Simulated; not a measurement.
# Electron–phonon scattering in ScAlIn in the AlB2 type, part 4 of 4

Question: is the lattice of ScAlIn in the AlB2 type stable, and if so, what are its coupling constant and resistivity?

DFT PBEsol, scalar-relativistic, plane waves, PAW; PAW set soft_1.

So far, coupling constant λ: step 6 (resistivity: q 2×2×2, k 4×4×6, scattering 8×8×8) 0.394; step 7 (k-mesh 6×6×8, scattering mesh 8×8×12, q mesh 3×3×2) 0.370; step 8 (k-mesh 6×6×8, scattering mesh 12×12×16, q mesh 3×3×2) 0.358. Also log mean phonon energy ħω_log (meV): step 6 11.6; step 7 12.8; step 8 12.9. The relaxed cell has a = 4.616, c = 3.241 Å (conventional setting).

The structure was built from a prototype and need not be the compound's stable phase.

## (9) Resistivity: q 3×3×3, k 6×6×9, scattering 12×12×12

The next rung changes the q mesh, which sets the reach of the force constants and couplings; the k mesh of the density and its response; the scattering mesh, which samples the Fermi surface; the phonon self-energy between the q points, now taken in.

input.yaml

```yaml
crystal:
  lattice:
    - [4.6155414136, 3.1666e-06, 0.0]
    - [-2.3077734491, 3.9971745331, 0.0]
    - [0.0, 0.0, 3.241044845]
  atoms:
    - { symbol: Sc, position: [0.0, 0.0, 0.0] }
    - { symbol: Al, position: [0.3333333333, 0.6666666667, 0.5] }
    - { symbol: In, position: [0.6666666667, 0.3333333333, 0.5] }
kpoints:
  mp_grid: { grid: [6, 6, 9] }
hamiltonian:
  xc: pbesol
  pseudopotentials: { kind: paw, paw: { folder: soft_1 }, xc_functional: pbe }
scf:
  occupations: { method: methfessel_paxton, width: 0.2 }
output:
  eigenvalues: true
phonons:
  method: dfpt
  qmesh: [3, 3, 3]
  temperatures: { t_max: 1000, t_step: 50 }
  qpath:
    path:
      - [[0.0, 0.0, 0.0], [0.5, 0.0, 0.0], [0.33333333, 0.33333333, 0.0], [0.0, 0.0, 0.0], [0.0, 0.0, 0.5], [0.5, 0.0, 0.5], [0.33333333, 0.33333333, 0.5], [0.0, 0.0, 0.5]]
      - [[0.5, 0.0, 0.5], [0.5, 0.0, 0.0]]
      - [[0.33333333, 0.33333333, 0.5], [0.33333333, 0.33333333, 0.0]]
    npoints: 10
  electrical_resistivity:
    mesh: [12, 12, 12]
    temperatures: [20.0, 50.0, 77.0, 100.0, 150.0, 200.0, 300.0, 400.0, 600.0, 800.0]
  superconductivity: { mesh: [12, 12, 12] }
```

Launch:

```bash
dft run input.yaml --threads 4 --pin off --max-ram 12288MiB --backend cpu --events-out ev --progress --plain --runs-dir out
```

Numbers of over 12 decimals in the logs are rounded to 6 here.

What it wrote:

```text
[...]
Crystal: 3 atoms, lattice volume = 59.794 Å³
Basis set: ecut = 420 eV, 1169 PW (Γ), exchange–correlation on 64×64×48 points (8 copies of the dense FFT grid, shifted against one another)
Bands: 18, of which v1, the nominal top of the filled ones, is band 14 counted from 1 (13 counted from 0)
Symmetry: 12 space group operations
k-points: 35 of 324 (time reversal used)
[...]
none_found: no transition down to 0.1 K
[...]
converged in the mesh: between neighbouring meshes, the two finest first, λ moves by 1.92 % and 8.80 % and the anisotropic transition temperature over the full bandwidth at μ* = 0.13 by nothing (neither mesh has one) and nothing (neither mesh has one); converged means that the two finest part by at most 2.00 % and 5.00 %
  vibrations of 27 cells: unjudged by the run; compare a larger repeat
[...]
[key lines of the parts left out:]
SCF converged after 9 iterations
Free energy (F): -8162.549093 eV
Fermi energy:    10.746239 eV
```

It took 9.4 min on 4 threads of Arm Neoverse V2, shared host; peak memory 5.1 GiB; 37 min of CPU time.

Numbers from this step:

* zero point energy: 0.09594 eV/cell
* highest frequency, solved or plainly interpolated: 320.5 cm⁻¹
* Debye temperature (second moment): 355 K
* resistivity at 300 K: 27.13 μΩ cm, mean of the axes
* coupling constant λ: 0.3019
* density of states at the Fermi level: 0.5531 states/eV a spin and cell
* log mean phonon energy ħω_log: 15.14 meV
* transport coupling constant λ_tr: 0.2961, 0.2961, 0.437 (xx, yy, zz)
* Drude plasma energy: 3.23, 3.23, 5.151 eV (xx, yy, zz)
* resistivity times mean free path: 26.69, 26.69, 12.03 × 10⁻¹⁶ Ω m² (xx, yy, zz)
* second-moment phonon energy ħω₂: 19.66 meV

Solved on the 3×3×3 mesh alone; all other wavevectors are interpolated. The phonon branches at the labelled points (cm⁻¹):

| point | branch 1 | branch 2 | branch 3 | branch 4 | branch 5 | branch 6 | branch 7 | branch 8 | branch 9 |
| --- | --- | --- | --- | --- | --- | --- | --- | --- | --- |
| Γ | 0 | 0 | 0 | 72 | 186 | 186 | 192 | 288 | 288 |
| halfway | 51 | 52 | 97 | 97 | 172 | 175 | 188 | 292 | 298 |
| M | 64 | 76 | 121 | 133 | 161 | 168 | 185 | 290 | 309 |
| halfway | 65 | 80 | 122 | 124 | 158 | 180 | 185 | 287 | 311 |
| K | 66 | 85 | 115 | 125 | 156 | 185 | 189 | 284 | 314 |
| halfway | 56 | 57 | 103 | 108 | 166 | 176 | 188 | 291 | 301 |
| Γ | 0 | 0 | 0 | 72 | 186 | 186 | 192 | 288 | 288 |
| halfway | 69 | 78 | 78 | 113 | 183 | 183 | 221 | 294 | 294 |
| A | 72 | 105 | 105 | 156 | 182 | 182 | 247 | 302 | 302 |
| halfway | 82 | 100 | 119 | 120 | 189 | 194 | 237 | 306 | 306 |
| L | 69 | 97 | 97 | 135 | 183 | 188 | 227 | 309 | 310 |
| halfway | 71 | 93 | 94 | 142 | 172 | 181 | 226 | 303 | 317 |
| H | 75 | 87 | 90 | 148 | 162 | 174 | 224 | 301 | 320 |
| halfway | 84 | 97 | 112 | 125 | 186 | 193 | 234 | 304 | 310 |
| A | 72 | 105 | 105 | 156 | 182 | 182 | 247 | 302 | 302 |
| jump to L | 69 | 97 | 97 | 135 | 183 | 188 | 227 | 309 | 310 |
| halfway | 72 | 88 | 101 | 133 | 172 | 181 | 208 | 300 | 309 |
| M | 64 | 76 | 121 | 133 | 161 | 168 | 185 | 290 | 309 |
| jump to H | 75 | 87 | 90 | 148 | 162 | 174 | 224 | 301 | 320 |
| halfway | 73 | 88 | 105 | 127 | 157 | 186 | 206 | 293 | 317 |
| K | 66 | 85 | 115 | 125 | 156 | 185 | 189 | 284 | 314 |

The phonon branches as a text plot (rows in cm⁻¹):

```
    314 |     *******                **********   ***************
    300 |  ***       **      ********   **********  ****  ***
    287 |********************                           **   ****
    274 |
    260 |
    247 |                      ****            ***
    234 |                     *    *****     **
    220 |                    *          *****     ***     **
    207 |                   *                        **     **
    194 |****     **  ******      ******     **** *    *      ***
    180 |*** **********************  ********** **************  *
    167 |   ****     **                  ****        ******
    154 |       *****          ***        *      *         ******
    140 |                         *   **** **  ** ***     **
    127 |    ********         *    ***       **      *****  *****
    114 |   ***  ******      *    ***         ***      **     ***
    100 |   *         *     *  **********    **********    ***
     87 |  *     ***   *      *     **   ******     ****  *******
     73 |**   ***   *  ***** *******  *******  *****************
     60 |   ***********     *                           **      *
     47 | **           **  *
     33 | *            **  *
     20 |**             * *
      7 |*               *
         Γ     M  K      Γ       A     L  H     A|L     M|H     K
```

By its own test the run is not converged in the mesh. λ = 0.302 and 27.1 μΩ cm at 300 K, against 0.370 and 35.9 in the run with q 3×3×2, k 6×6×8, scattering 8×8×12 (-18.5 % and -24.4 %).

## (10) Cost and result by level

Times are for 4 threads of Arm Neoverse V2, shared host. The runs compared:

| no. | run | resistivity at 300 K (μΩ cm, mean of the axes) | coupling constant λ | log mean phonon energy ħω_log (meV) | time | memory (GiB) |
| --- | --- | --- | --- | --- | --- | --- |
| 1 | q 2×2×2, k 4×4×6, scattering 8×8×8 | 38.04 | 0.3944 | 11.62 | 46 s | 0.70 |
| 2 | q 3×3×2, k 6×6×8, scattering 8×8×12 | 35.9 | 0.3704 | 12.76 | 2.6 min | 0.83 |
| 3 | q 3×3×2, k 6×6×8, scattering 12×12×16 | 31.13 | 0.3576 | 12.91 | 2.9 min | 0.94 |
| 4 | q 3×3×3, k 6×6×9, scattering 12×12×12 | 27.13 | 0.3019 | 15.14 | 9.4 min | 5.1 |

The runs together, line α²F. Eliashberg function α²F, α²F against phonon energy; read off at these points:

| phonon energy (meV) | q 2×2×2, k 4×4×6, scattering 8×8×8 | q 3×3×2, k 6×6×8, scattering 8×8×12 | q 3×3×2, k 6×6×8, scattering 12×12×16 | q 3×3×3, k 6×6×9, scattering 12×12×12 |
| --- | --- | --- | --- | --- |
| 2.0 | 2.1e-4 | 1.0e-4 | 1.2e-4 | 1.0e-4 |
| 4.0 | 0.0323 | 0.00222 | 0.00305 | 0.00207 |
| 6.0 | 0.0741 | 0.0717 | 0.0660 | 0.00626 |
| 6.9 | 0.110 | 0.238 | 0.213 | 0.0338 |
| 7.2 | 0.151 | 0.229 | 0.215 | 0.0442 |
| 8.0 | 0.242 | 0.120 | 0.124 | 0.109 |
| 9.6 | 0.210 | 0.131 | 0.124 | 0.139 |
| 10.0 | 0.123 | 0.146 | 0.139 | 0.119 |
| 12.0 | 0.0850 | 0.0814 | 0.0796 | 0.0749 |
| 14.0 | 0.0255 | 0.0240 | 0.0239 | 0.0381 |
| 16.0 | 0.0465 | 0.0633 | 0.0563 | 0.0992 |
| 18.0 | 0.0599 | 0.00291 | 0.00375 | 0.00422 |
| 20.0 | 0.0747 | 0.0928 | 0.0905 | 0.163 |
| 22.0 | 0.156 | 0.184 | 0.167 | 0.203 |
| 22.5 | 0.230 | 0.238 | 0.226 | 0.353 |
| 22.8 | 0.406 | 0.391 | 0.374 | 0.315 |
| 23.1 | 0.301 | 0.467 | 0.458 | 0.256 |
| 24.0 | 0.138 | 0.189 | 0.184 | 0.148 |
| 26.0 | 0.173 | 0.118 | 0.118 | 0.0555 |
| 28.0 | 0.00290 | 0 | 0 | 0.0922 |
| 30.0 | 0 | 0 | 0 | 0 |
| 32.0 | 0 | 0 | 0 | 0 |
| 34.0 | 0 | 0 | 0 | 0 |
| 36.0 | 0.0155 | 0.113 | 0.117 | 0.0190 |
| 36.9 | 0.377 | 0.183 | 0.181 | 0.191 |
| 37.5 | 0.149 | 0.174 | 0.158 | 0.233 |
| 38.0 | 0.184 | 0.290 | 0.279 | 0.143 |

## (11) What came out

| Item | Value |
| --- | --- |
| run | PBEsol, q 3×3×3, k 6×6×9, scattering 12×12×12 |
| coupling constant λ | 0.302 |
| log mean phonon energy ħω_log | 15.1 meV |
| states at the Fermi level | 0.553 states/eV/spin/cell |
| resistivity at 300 K | 31.4, 31.4, 18.5 μΩ cm (xx, yy, zz) |
| Drude plasma energy | 3.23, 3.23, 5.15 eV (xx, yy, zz) |
| resistivity times mean free path | 26.7, 26.7, 12.0 × 10⁻¹⁶ Ω m² (xx, yy, zz) |
| change between its two finest scattering meshes | λ 2 %, resistivity at 300 K 10 % |
| time of that run | 9.4 min |

On the last rung that gave a resistivity at the base settings (q 3×3×3, k 6×6×9, scattering 12×12×12), ScAlIn in the AlB2 type has λ = 0.30 and a phonon-limited resistivity of 27.1 μΩ cm at 300 K. Across the runs of step 10 the resistivity at 300 K runs from 27.1 μΩ cm, mean of the axes (q 3×3×3, k 6×6×9, scattering 12×12×12) to 38.0 μΩ cm, mean of the axes (q 2×2×2, k 4×4×6, scattering 8×8×8), while the wall time spans a factor of 12. The coupling is weak (λ = 0.30), so phonons raise the electrons' mass at the Fermi surface by about 30 %. Values of ρ(T) under 50 K rest on the softest modes, mostly interpolated ones, and are the least sure of the table. The high-temperature form ρ = 2π k_B T λ_tr/(ħ ε₀ ω_p²) gives 34.3 μΩ cm along x at 300 K, against 31.4 from the Boltzmann equation. Conduction is anisotropic: the resistivity differs by a factor of 1.7 between the axes. By their share in the modes' patterns, Sc atoms take 36 % of λ. The three lowest branches give 48 % of λ. By the run's own test, which takes the component that moves most, the resistivity at 300 K moves by 10 % between its two finest scattering meshes, so it is not converged. In the run quoted no mode is imaginary at the wavevectors of the 3×3×3 mesh; wavevectors off that mesh are interpolated. Only scattering by harmonic phonons counts; impurities, grain boundaries and thermal expansion are left out. The phonon runs are not spin-polarised. The PAW files were made for PBE; under other functionals the run regenerates their frozen core. The structure was built by hand as an ordered model, and its stability against other phases was not tested.

[Logs are printed without paths, hosts, clocks, repeated set-up lines and the standing remarks that a program may print on its own settings, such as how far it seeks lower states.]

[Hosts, paths, dates, database ids (printed as entryN), source tags and the programs' standing remarks are cut or masked in the printed files.]
